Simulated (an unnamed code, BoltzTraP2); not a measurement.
# Band extrema and thermoelectric coefficients of Rb3TeF (invented, antiperovskite type)

Aim: where do the bands of Rb3TeF (invented, antiperovskite type) have their extrema, how heavy are electrons and holes, and what Seebeck coefficient follows?

Calculated with the unnamed code; DFT PBEsol, scalar-relativistic, plane waves, PAW.

**1. Set-up**

Symmetry: Pm-3m, No. 221, cubic system. The conventional cell has a = 7.460 Å, b = 7.460 Å, c = 7.460 Å, α = 90.00°, β = 90.00°, γ = 90.00°. Nearest to Te lie 6 Rb at 3.73 Å. Nearest to Rb lie 2 Te at 3.73 Å. Farther neighbours and most contacts between anions are not listed.

**2. A first look on a coarse mesh**

A cheap first run: it tells metal from semiconductor and sets the mesh and the occupations of what follows.

input.yaml

```yaml
crystal:
  lattice:
    - [7.46, 0.0, 0.0]
    - [0.0, 7.46, 0.0]
    - [0.0, 0.0, 7.46]
  atoms:
    - { symbol: F, position: [0.0, 0.0, 0.0] }
    - { symbol: Te, position: [0.5, 0.5, 0.5] }
    - { symbol: Rb, position: [0.5, 0.5, 0.0] }
    - { symbol: Rb, position: [0.5, 0.0, 0.5] }
    - { symbol: Rb, position: [0.0, 0.5, 0.5] }
kpoints:
  mp_grid: { grid: [4, 4, 4] }
hamiltonian:
  xc: pbesol
scf:
  occupations: { method: gaussian, width: 0.1 }
output:
  forces: true
  stress: true
  eigenvalues: true
```

Launch:

```bash
> dft run input.yaml --threads 4 --pin off --max-ram 9216MiB --backend cpu --events-out ev --progress --plain --runs-dir out
```

Numbers of over 12 decimals in the logs are rounded to 6 here.

Output:

```text
Engine: dft, x86_64-unknown-linux-gnu
Pseudopotentials: kind: paw
Pseudopotential: F, paw, valence charge 7, recommended cutoff 420 eV (normal), F.paw
Pseudopotential: Te, paw, valence charge 16, recommended cutoff 420 eV (normal), Te.paw
Pseudopotential: Rb, paw, valence charge 9, recommended cutoff 420 eV (normal), Rb.paw
Functional definition: PBEsol
  exchange = pbesol_x
  correlation = pbesol_c
Crystal: 5 atoms, lattice volume = 415.161 Å³
Basis set: ecut = 420 eV, 8217 PW (Γ), exchange–correlation on 100×100×100 points (8 copies of the dense FFT grid, shifted against one another)
Bands: 30, of which v1, the nominal top of the filled ones, is band 25 counted from 1 (24 counted from 0)
Symmetry: 48 space group operations
Space group: Pm-3m (ITA 221), of the structure as read, at distance tolerance 7.5e-5 Å
k-points: 10 of 64
Non-local potential: F, projectors of the file, l = 0: 2, l = 1: 2, l = 2: 1
Non-local potential: Te, projectors of the file, l = 0: 2, l = 1: 2, l = 2: 2, l = 3: 2
Non-local potential: Rb, projectors of the file, l = 0: 3, l = 1: 2, l = 2: 2
PAW form: soft (Blöchl's): semilocal exchange-correlation on the pseudo side does not see the compensation charge
PAW frozen core: F, regenerated for the run's functional, and the local potential with it (the file was generated under x = pbe(κ = 0.804, μ = 0.219515), c = pbe(β = 0.066725))
PAW frozen core: Te, regenerated for the run's functional, and the local potential with it (the file was generated under x = pbe(κ = 0.804, μ = 0.219515), c = pbe(β = 0.066725))
PAW frozen core: Rb, regenerated for the run's functional, and the local potential with it (the file was generated under x = pbe(κ = 0.804, μ = 0.219515), c = pbe(β = 0.066725))
PAW one-centre angular grid: F, 110 points (default); XC on 64 Gauss nodes
PAW one-centre angular grid: Te, 590 points (default); XC on 64 Gauss nodes
PAW one-centre angular grid: Rb, 110 points (default); XC on 64 Gauss nodes
Initial density: superposition of atomic densities (neutral atoms: chi_scale 0, normalization atom), corrected by the library's trained network
Initial wavefunctions: pseudopotential atomic-orbital guess
Functional: x = pbesol(κ = 0.804, μ = 0.123457), c = pbesol(β = 0.046)
SCF iter   1: F=—  HF=-17357.300529 eV  |F-HF|=—  |Δ(HF+E_count)|=         —  Δρ=2.85e-2  dr2=5.30e0  ethr=1.77e-3  ⟨swp⟩=8.8  Hψ=1410  notcnv=0
preconditioner: auto → Resta (q_TF=auto, 1.917 Å⁻¹)  ε∞=1.9  [insulator: Δε(μ)=1.196 eV  Ē_g=10.888 eV  σ=0.100 eV  W_gap=1.00  n_scr=56 (ndim 8)  ℏωp=10.3 eV  f_vac=0.422  D(μ)=0.00/eV (n_scr^D=0)  ε∞_Penn≈1.9]
SCF iter   2: F=—  HF=-17355.583343 eV  |F-HF|=—  |Δ(HF+E_count)|=    1.72e0  Δρ=2.18e-2  dr2=1.14e0  ethr=1.77e-3  ⟨swp⟩=4.0  Hψ=697  notcnv=0  defer=10
SCF iter   3: F=—  HF=-17355.333847 eV  |F-HF|=—  |Δ(HF+E_count)|=   2.49e-1  Δρ=4.40e-3  dr2=3.94e-1  ethr=1.77e-3  ⟨swp⟩=2.1  Hψ=577  notcnv=0
automatic band count: iteration 3 solves 29 bands in place of 30: the levels show a gap, and the empty bands left out lie too high to hold charge; the band table lists the bands solved (type scf.n_extra_bands for more)
SCF iter   4: F=—  HF=-17355.208658 eV  |F-HF|=—  |Δ(HF+E_count)|=   1.25e-1  Δρ=5.22e-3  dr2=9.14e-2  ethr=7.89e-4  ⟨swp⟩=4.1  Hψ=503  notcnv=0
SCF iter   5: F=—  HF=-17355.212207 eV  |F-HF|=—  |Δ(HF+E_count)|=   3.55e-3  Δρ=2.22e-3  dr2=4.49e-2  ethr=1.83e-4  ⟨swp⟩=2.0  Hψ=507  notcnv=0
SCF iter   6: F=—  HF=-17355.211249 eV  |F-HF|=—  |Δ(HF+E_count)|=   9.58e-4  Δρ=2.50e-3  dr2=4.31e-2  ethr=8.98e-5  ⟨swp⟩=1.0  Hψ=362  notcnv=0
SCF iter   7: F=—  HF=-17355.201740 eV  |F-HF|=—  |Δ(HF+E_count)|=   9.51e-3  Δρ=8.84e-4  dr2=5.19e-3  ethr=8.62e-5  ⟨swp⟩=2.0  Hψ=351  notcnv=0
SCF iter   8: F=—  HF=-17355.200479 eV  |F-HF|=—  |Δ(HF+E_count)|=   1.26e-3  Δρ=3.24e-5  dr2=5.14e-6  ethr=1.04e-5  ⟨swp⟩=2.0  Hψ=400  notcnv=0
SCF iter   9: F=—  HF=-17355.200261 eV  |F-HF|=—  |Δ(HF+E_count)|=   2.18e-4  Δρ=2.71e-5  dr2=3.14e-6  ethr=1.03e-8  ⟨swp⟩=2.4  Hψ=555  notcnv=0
SCF iter  10: F=—  HF=-17355.200262 eV  |F-HF|=—  |Δ(HF+E_count)|=   9.96e-7  Δρ=7.71e-6  dr2=4.03e-7  ethr=6.28e-9  ⟨swp⟩=2.0  Hψ=344  notcnv=0
SCF iter  11: F=-17355.200263 eV  HF=-17355.200263 eV  |F-HF|=1.27e-8  |Δ(HF+E_count)|=   1.97e-7  Δρ=1.17e-6  dr2=1.40e-8  ethr=2.00e-10  ⟨swp⟩=10.3  Hψ=1528  notcnv=0
SCF 1 converged in 11 iterations: F = -17355.200263 eV  dr2 = 1.40e-8
  greatest PAW one-centre occupation: 0.998 electrons in one spin orbital (limit 2), on the Te atom at site 1 (counted from 0), in its partial waves of l = 2
SCF converged after 11 iterations
Free energy (F): -17355.200263 eV
Harris-Foulkes:  -17355.200263 eV  (|F-HF|=1.27e-8)
Internal energy: -17355.200263 eV  (E = F + TS)
E sigma→0 (E₀):  -17355.200263 eV
Fermi energy:    0.580597 eV
--- Per-component energies (eV) ---
  E_band       = -790.373574
  E_kinetic    = 959.669267
  E_local      = -5716.063816  (includes V_loc(G=0)·N_el)
  E_nonlocal   = 289.518902
  E_hartree    = 2424.345710
  E_xc         = -587.813462
  E_vxc        = -611.542314  (∫ρ·V_xc dr)
  E_paw        = -12485.926087  (= ΣΔE_a)
  E_vpaw       = -560.645018  (= ΣTr[D̂ρ^β])
  E_aug_tail   = 0.001801  (compensation charges beyond the density's cutoff)
  E_ewald      = -2239.720849
  E_core_change = 0.788270  (= ΣΔE_core)
  E_smearing   = -0.000000  (= −TS)
  E_closure    = -0.000000  (closes the sum)
  Σ components = -17355.200263   (vs F -17355.200263, Δ=0.00e0)
--- Forces (eV/Å), atoms counted from 1 ---
  atom   1  F     -0.00000000     0.00000000    -0.00000000
  atom   2  Te     0.00000000    -0.00000000     0.00000000
  atom   3  Rb    -0.00000000    -0.00000000     0.00000000
  atom   4  Rb    -0.00000000     0.00000000     0.00000000
  atom   5  Rb     0.00000000     0.00000000    -0.00000000
  max |Σ_I F_I| component: 6.22e-29 eV/Å
--- Stress (GPa, compression-positive) ---
       -1.195922      -0.000000       0.000000
        0.000000      -1.195922       0.000000
        0.000000       0.000000      -1.195922
  P = ⅓ Tr σ = -1.1959 GPa (-11.959 kbar)
--- Band table (eV; the first three rows and the last of 10) ---
  k-point 0: bands = [... 21 lower, -0.5881, -0.0912, -0.0912, -0.0912, 1.2212, 3.0813, 3.0813, 3.5826]
  k-point 1: bands = [... 21 lower, -0.6000, -0.1082, -0.0936, -0.0936, 1.4949, 2.9359, 3.2957, 3.6206]
  k-point 2: bands = [... 21 lower, -0.6119, -0.1217, -0.0962, -0.0962, 1.8957, 2.4998, 3.6545, 3.6545]
  k-point 9: bands = [... 21 lower, -1.0746, -0.1057, -0.1057, -0.1057, 3.3604, 3.3604, 3.3604, 3.4778]
```

Run time: 1.2 s. Hardware: 4 threads of AMD EPYC 9R45, shared host; peak memory 0.77 GiB.

The column dr2 measures how far the density is from self-consistency, as an energy; F and HF (Harris–Foulkes) agree once it is small.

This step gave:

```yaml
free_energy: -17355.2003 eV
pressure: -1.196 GPa
energy_per_atom: -3471.0401 eV
volume_per_atom: 83.03 Å³
vbm_k: 0, 0, 0
cbm_k: 0, 0, 0
gap_on_the_ground_state_mesh: 1.312 eV
direct_gap_on_the_ground_state_mesh: 1.312 eV
```

The cell starts stretched (-1.2 GPa), and the mesh shows a gap of 1.31 eV.

**3. Relaxing the structure**

Band edges move by tens of meV for each per cent of volume, so cell and ions are relaxed before anything is read from the bands.

input.yaml, the sections that differ from step 2:

```yaml
scf:
  occupations: { method: gaussian, width: 0.02 }
output:
  forces: true
  stress: true
  eigenvalues: true
  write_density: true
  write_potential: true
  elf: true
  volumetric_format: npy
relax:
  adjacent_minimum: "off"
  f_tol: 0.005
  max_steps: 80
  cell: { stress_tol: 0.05 }
# crystal, kpoints, hamiltonian: as in step 2
```

Output:

```text
[...]
Crystal: 5 atoms, lattice volume = 415.161 Å³
Basis set: ecut = 420 eV, 8217 PW (Γ), exchange–correlation on 100×100×100 points (8 copies of the dense FFT grid, shifted against one another)
Bands: 30, of which v1, the nominal top of the filled ones, is band 25 counted from 1 (24 counted from 0)
Symmetry: 48 space group operations
[...]
k-points: 10 of 64
[...]
SCF iter   1: F=—  HF=-17357.300527 eV  |F-HF|=—  |Δ(HF+E_count)|=         —  Δρ=2.85e-2  dr2=5.30e0  ethr=1.77e-3  ⟨swp⟩=9.7  Hψ=1482  notcnv=0
[...]
SCF iter  11: F=-17355.200263 eV  HF=-17355.200263 eV  |F-HF|=1.05e-8  |Δ(HF+E_count)|=   1.96e-7  Δρ=1.31e-6  dr2=1.66e-8  ethr=2.00e-10  ⟨swp⟩=19.1  Hψ=2663  notcnv=0
SCF 1 converged in 11 iterations: F = -17355.200263 eV  dr2 = 1.66e-8
[...]
relax step   1: F+E_penalty+E_count = -17355.20026252 eV  Δ(F+E_penalty+E_count) = +0.000e0 eV  max|allowed force component| = 1.922e-29 eV/Å  Δτ_max = 0.0000 Å  P = -1.196 GPa  Ω = 415.161 Å³  (11 SCF iters, dr2 threshold 1.00e-7 eV, accepted)
Crystal: 5 atoms, lattice volume = 394.071 Å³
Basis set: ecut = 420 eV, 7809 PW (Γ), exchange–correlation on 100×100×100 points (8 copies of the dense FFT grid, shifted against one another)
[...]
iter 1 solved again at ethr=3.50e-4 eV; its pass at ethr=3.10e-3 eV (dr2=1.75e-1 eV) is discarded
[...]
SCF iter   9: F=-17355.354584 eV  HF=-17355.354584 eV  |F-HF|=1.02e-8  |Δ(HF+E_count)|=   9.26e-8  Δρ=7.64e-7  dr2=5.21e-9  ethr=1.00e-9  ⟨swp⟩=16.4  Hψ=2580  notcnv=0
SCF 2 converged in 9 iterations: F = -17355.354584 eV  dr2 = 5.21e-9
relax step   2: F+E_penalty+E_count = -17355.35458421 eV  Δ(F+E_penalty+E_count) = -1.543e-1 eV  max|allowed force component| = 5.327e-29 eV/Å  Δτ_max = 0.0000 Å  P = -1.072 GPa  Ω = 394.071 Å³  energy of the carried Pulay correction = +4.612e-3 eV  (9 SCF iters, dr2 threshold 5.00e-7 eV, accepted)
Crystal: 5 atoms, lattice volume = 338.289 Å³
Basis set: ecut = 420 eV, 6619 PW (Γ), exchange–correlation on 100×100×100 points (8 copies of the dense FFT grid, shifted against one another)
SCF iter   1: F=—  HF=-17355.989130 eV  |F-HF|=—  |Δ(HF+E_count)|=         —  Δρ=2.38e-2  dr2=2.59e0  ethr=3.10e-3  ⟨swp⟩=8.2  Hψ=1436  notcnv=0
[...]
SCF iter   8: F=-17355.649642 eV  HF=-17355.649642 eV  |F-HF|=7.72e-8  |Δ(HF+E_count)|=   1.00e-6  Δρ=3.70e-6  dr2=1.31e-7  ethr=9.10e-10  ⟨swp⟩=9.9  Hψ=2571  notcnv=0
SCF 3 converged in 8 iterations: F = -17355.649642 eV  dr2 = 1.31e-7
relax step   3: F+E_penalty+E_count = -17355.64964222 eV  Δ(F+E_penalty+E_count) = -2.951e-1 eV  max|allowed force component| = 1.348e-29 eV/Å  Δτ_max = 0.0000 Å  P = -0.452 GPa  Ω = 338.289 Å³  energy of the carried Pulay correction = +1.806e-2 eV  (8 SCF iters, dr2 threshold 5.00e-7 eV, accepted)
[...]
relax step   4: F+E_penalty+E_count = -17355.68328862 eV  Δ(F+E_penalty+E_count) = -3.365e-2 eV  max|allowed force component| = 1.133e-29 eV/Å  Δτ_max = 0.0000 Å  P = +0.260 GPa  Ω = 306.775 Å³  energy of the carried Pulay correction = +2.658e-2 eV  (9 SCF iters, dr2 threshold 5.00e-7 eV, accepted)
[...]
relax step   5: F+E_penalty+E_count = -17355.68779842 eV  Δ(F+E_penalty+E_count) = -4.510e-3 eV  max|allowed force component| = 6.832e-29 eV/Å  Δτ_max = 0.0000 Å  P = -0.029 GPa  Ω = 317.588 Å³  energy of the carried Pulay correction = +2.357e-2 eV  (7 SCF iters, dr2 threshold 1.69e-7 eV, accepted)
[...]
relax step   6: F+E_penalty+E_count = -17355.68151276 eV  Δ(F+E_penalty+E_count) = +6.286e-3 eV  max|allowed force component| = 4.013e-29 eV/Å  Δτ_max = 0.0000 Å  P = -0.073 GPa  Ω = 317.588 Å³  stress off target by 7.26e-2 GPa  SCF on the basis re-selected at this cell (its energy is not comparable with the rows above)  (7 SCF iters)
[...]
relax step   7: F+E_penalty+E_count = -17355.68294125 eV  Δ(F+E_penalty+E_count) = -1.428e-3 eV  max|allowed force component| = 4.013e-29 eV/Å  Δτ_max = 0.0000 Å  P = +0.000 GPa  Ω = 314.791 Å³  energy of the carried Pulay correction = +7.934e-4 eV  (7 SCF iters, dr2 threshold 1.32e-8 eV, accepted)
[...]
SCF iter   5: F=-17355.682252 eV  HF=-17355.682252 eV  |F-HF|=3.20e-10  |Δ(HF+E_count)|=   4.09e-9  Δρ=2.16e-7  dr2=4.26e-11  ethr=1.00e-12  ⟨swp⟩=6.3  Hψ=1882  notcnv=0
SCF 8 converged in 5 iterations: F = -17355.682252 eV  dr2 = 4.26e-11
relax step   8: F+E_penalty+E_count = -17355.68225229 eV  Δ(F+E_penalty+E_count) = +6.890e-4 eV  max|allowed force component| = 1.862e-29 eV/Å  Δτ_max = 0.0000 Å  P = -0.003 GPa  Ω = 314.791 Å³  stress off target by 3.38e-3 GPa  SCF on the basis re-selected at this cell (its energy is not comparable with the rows above)  (5 SCF iters)
[...]
WARN: The input density's exchange-correlation potential varies sharply where the density is thin. Do not read a vacuum level from v_tot or v_xc, or from such a field of the output density. On a cell that repeats whose density bears no net charge and no dipole along the vacuum's axis use v_es (v_loc + v_h of the components); under efield.dipole_correction with no amplitude use v_es + v_field, which holds any external [...]
SCF converged after 5 iterations
Free energy (F): -17355.682252 eV
[...]
Internal energy: -17355.682252 eV  (E = F + TS)
E sigma→0 (E₀):  -17355.682252 eV
Fermi energy:    1.485742 eV
[...]
--- Stress (GPa, compression-positive) ---
       -0.003376      -0.000000       0.000000
       -0.000000      -0.003376       0.000000
        0.000000       0.000000      -0.003376
  P = ⅓ Tr σ = -0.0034 GPa (-0.034 kbar)
--- Band table (eV; the first three rows and the last of 10) ---
  k-point 0: bands = [... 21 lower, 0.4659, 0.5934, 0.5934, 0.5934, 2.3778, 4.4237, 4.4237, 4.6127, ... 1 higher]
  k-point 1: bands = [... 21 lower, 0.4692, 0.4937, 0.5542, 0.5542, 2.7227, 4.3051, 4.6801, 4.7020, ... 1 higher]
  k-point 2: bands = [... 21 lower, 0.4805, 0.4805, 0.5083, 0.5083, 3.2937, 3.7366, 4.7581, 4.8812, ... 1 higher]
  k-point 9: bands = [... 21 lower, -0.3365, 0.4953, 0.4953, 0.4953, 4.7196, 4.7875, 4.7875, 4.7875, ... 1 higher]
--- Relaxed structure (6 steps of the walk, 6 accepted, 2 SCFs on fresh bases) ---
  F+E_penalty+E_count = -17355.68225229 eV   max|allowed force component| = 1.862e-29 eV/Å   (the final SCF, on the basis selected at the relaxed cell)
  cell:  # Å, volume = 314.7912 Å³
    - [6.802588, 0, 0]
    - [0, 6.802588, 0]
    - [0, 0, 6.802588]
  atoms:
    - { symbol: F, position: [0, 0, 0] }
    - { symbol: Te, position: [0.500000, 0.500000, 0.5] }
    - { symbol: Rb, position: [0.500000, 0.500000, 0] }
    - { symbol: Rb, position: [0.500000, 0, 0.5] }
    - { symbol: Rb, position: [0, 0.500000, 0.5] }
```

The job ended after 8.2 s (4 threads; peak memory 0.83 GiB; 30 s of CPU time).

Relaxation path:

```tsv
step	energy less that of the first step (eV)	largest force component (eV/Å)	pressure (GPa)	volume (Å³)
1	0.0000	0.0000	-1.20	415.16
2	-0.1543	0.0000	-1.07	394.07
3	-0.4494	0.0000	-0.45	338.29
4	-0.4830	0.0000	0.26	306.77
5	-0.4875	0.0000	-0.03	317.59
6*	-0.4813	0.0000	-0.07	317.59
7	-0.4827	0.0000	0.00	314.79
8*	-0.4820	0.0000	0.00	314.79
```

Relaxation steps marked * repeat the geometry before them on a plane-wave basis chosen anew for their cell, so energy and pressure can jump there.

The run keeps the 48 symmetry operations that it works with, so distortions that break them were not tested.

```tsv
conventional cell, symmetrised	before	after	change
a (Å)	7.460	6.803	-8.8 %
b (Å)	7.460	6.803	-8.8 %
c (Å)	7.460	6.803	-8.8 %
volume (Å³/atom)	83.03	62.96	-24.2 %
```

The relaxed structure:

```xyz
5
Lattice="6.8026 0.0000 0.0000 0.0000 6.8026 0.0000 0.0000 0.0000 6.8026" Properties=species:S:1:pos:R:3 pbc="T T T"
F     0.0000    0.0000    0.0000
Te    3.4013    3.4013    3.4013
Rb    3.4013    3.4013    0.0000
Rb    3.4013    0.0000    3.4013
Rb    0.0000    3.4013    3.4013
```

This step gave:

* free energy: -17355.6823 eV
* pressure: -0.003376 GPa
* energy per atom: -3471.1365 eV
* volume per atom: 62.96 Å³
* gap on the ground-state mesh: 1.784 eV
* direct gap on the ground-state mesh: 1.784 eV

Electrostatic potential energy in the ac plane at fractional y = 0.500, with atoms of Te and Rb within 0.2 Å of it. With pseudopotentials it is smooth inside the atoms' cores, unlike the true potential.

Ten even steps from '_' (-93 eV) to '@' (5 eV), each cell a mean:
```
@@@@@@@@@@@@@@##::____==%%@@@@@@@@@@@@
@@@@@@@@@@@@@@%%**==++##@@@@@@@@@@@@@@
@@@@@@@@@@@@@@@@@@%%%%@@@@@@@@@@@@@@@@
@@@@@@@@@@@@@@@@@@@@@@@@@@@@@@@@@@@@@@
@@@@@@@@@@@@@@@@@@@@@@@@@@@@@@@@@@@@@@
@@@@@@@@@@@@@@@@@@@@@@@@@@@@@@@@@@@@@@
##%%@@@@@@@@@@@@%%%%%%%%@@@@@@@@@@%%##
..==##@@@@@@@@%%%%@@@@%%%%@@@@@@%%**::
__..**@@@@@@@@%%@@@@@@@@%%@@@@@@%%==__
__::##@@@@@@@@%%@@@@@@%%%%@@@@@@%%++__
==**%%@@@@@@@@%%%%%%%%%%@@@@@@@@@@##++
%%%%@@@@@@@@@@@@%%%%%%@@@@@@@@@@@@@@%%
@@@@@@@@@@@@@@@@@@@@@@@@@@@@@@@@@@@@@@
@@@@@@@@@@@@@@@@@@@@@@@@@@@@@@@@@@@@@@
@@@@@@@@@@@@@@@@@@@@@@@@@@@@@@@@@@@@@@
@@@@@@@@@@@@@@@@%%####%%@@@@@@@@@@@@@@
@@@@@@@@@@@@@@%%==..::**%%@@@@@@@@@@@@
@@@@@@@@@@@@@@**______--%%@@@@@@@@@@@@
```
Columns run along a (6.8 Å; values clipped at the 3rd and 97th percentile), rows up along c (6.8 Å). Atoms in or near the plane, at fractional coordinates: Te at (0.50, 0.50), Rb at (0.50, 0.00), Rb at (0.00, 0.50).

Valence density in the ac plane at fractional y = 0.500, with atoms of Te and Rb within 0.2 Å of it. It is the smooth field of the valence electrons, not physical close to the nuclei.

Values in e/Å³, 10 rows by 16 columns, each cell a mean:
```
 0  0  0  0  0  0  1  2  2  1  0  0  0  0  0  0
 0  0  0  0  0  0  0  0  0  0  0  0  0  0  0  0
 0  0  0  0  0  0  0  0  0  0  0  0  0  0  0  0
 1  1  0  0  0  0  0  1  1  1  0  0  0  0  0  1
 2  2  1  0  0  0  2  8 11  4  1  0  0  0  1  2
 2  1  1  0  0  0  1  6  7  3  1  0  0  0  1  2
 0  0  0  0  0  0  0  0  0  0  0  0  0  0  0  0
 0  0  0  0  0  0  0  0  0  0  0  0  0  0  0  0
 0  0  0  0  0  0  0  1  1  1  0  0  0  0  0  0
 0  0  0  0  0  0  1  2  2  2  1  0  0  0  0  0
```
Columns run along a (6.8 Å), rows up along c (6.8 Å). Atoms in or near the plane, at fractional coordinates: Te at (0.50, 0.50), Rb at (0.50, 0.00), Rb at (0.00, 0.50).

ELF in the ac plane at fractional y = 0.500, with atoms of Te and Rb within 0.2 Å of it. It is the smooth field of the valence electrons, not physical close to the nuclei.

Ten even steps from '_' (0.00) to '@' (0.87), each cell a mean:
```
__________--%%@@%%==**@@@@**..________
__________..++@@@@@@@@@@##--__________
____________..--**####++::____________
________________........______________
--..____..--================::____..::
%%**--__..++%%%%######%%%%##--__..++##
@@@@##::..++%%##**++++**%%##--..==%%@@
##@@@@==..++%%**--..::==####--..##@@%%
..##@@++..++##++..____--**##--::%%@@==
==%%@@++..++##++::____--**##--::##@@**
@@@@%%--..++%%**++--==++####--..++@@@@
@@%%++....++%%%%##****##%%##--__::##@@
++==..__..==**############**--____::++
..________::::::::::::::::::..________
______________..--==--::..____________
____________--##@@@@@@%%++..__________
__________::##@@@@%%%%@@@@++..________
__________==%%@@##..--@@@@**::________
```
Columns run along a (6.8 Å), rows up along c (6.8 Å). Atoms in or near the plane, at fractional coordinates: Te at (0.50, 0.50), Rb at (0.50, 0.00), Rb at (0.00, 0.50).

**4. Relaxation**

This relaxation starts from the cell in which the run before ended, with a plane-wave basis chosen for that cell.

Changes to input.yaml since step 3:

```diff
@@ -2,5 +2,5 @@
   lattice:
-    - [7.46, 0.0, 0.0]
-    - [0.0, 7.46, 0.0]
-    - [0.0, 0.0, 7.46]
+    - [6.8025882654, 0.0, 0.0]
+    - [0.0, 6.8025882654, 0.0]
+    - [0.0, 0.0, 6.8025882654]
   atoms:
```

Output:

```text
[...]
Crystal: 5 atoms, lattice volume = 314.791 Å³
Basis set: ecut = 420 eV, 6187 PW (Γ), exchange–correlation on 96×96×96 points (8 copies of the dense FFT grid, shifted against one another)
Bands: 30, of which v1, the nominal top of the filled ones, is band 25 counted from 1 (24 counted from 0)
Symmetry: 48 space group operations
[...]
k-points: 10 of 64
[...]
--- Relaxed structure (1 steps of the walk, 1 accepted, 1 SCFs on fresh bases) ---
[...]
cell:  # Å, volume = 314.7912 Å³
    - [6.8025882654, 0.0, 0.0]
    - [0.0, 6.8025882654, 0.0]
    - [0.0, 0.0, 6.8025882654]
  atoms:
    - { symbol: F, position: [0.0, 0.0, 0.0] }
    - { symbol: Te, position: [0.5, 0.5, 0.5] }
    - { symbol: Rb, position: [0.5, 0.5, 0.0] }
    - { symbol: Rb, position: [0.5, 0.0, 0.5] }
    - { symbol: Rb, position: [0.0, 0.5, 0.5] }
[key lines of the parts left out:]
SCF converged after 6 iterations
Free energy (F): -17355.682252 eV
Fermi energy:    1.485749 eV
P = ⅓ Tr σ = -0.0034 GPa (-0.034 kbar)
```

Elapsed: 1.8 s, on 4 threads; peak memory 0.71 GiB; 6.1 s of CPU time.

Little changed from the start: no atom moved by 0.005 Å and no cell edge by 0.1 %.

This step gave:

```yaml
pressure: -0.003384 GPa
```

(Part 1 of 3 ends here.)

[Launcher and loader lines and one remark on files are left out of these logs.]

[Logs are printed without paths, hosts, clocks, repeated set-up lines and the standing remarks that a program may print on its own settings, such as how far it seeks lower states.]

[Hosts, paths, dates, database ids (printed as entryN), source tags and the programs' standing remarks are cut or masked in the printed files.]
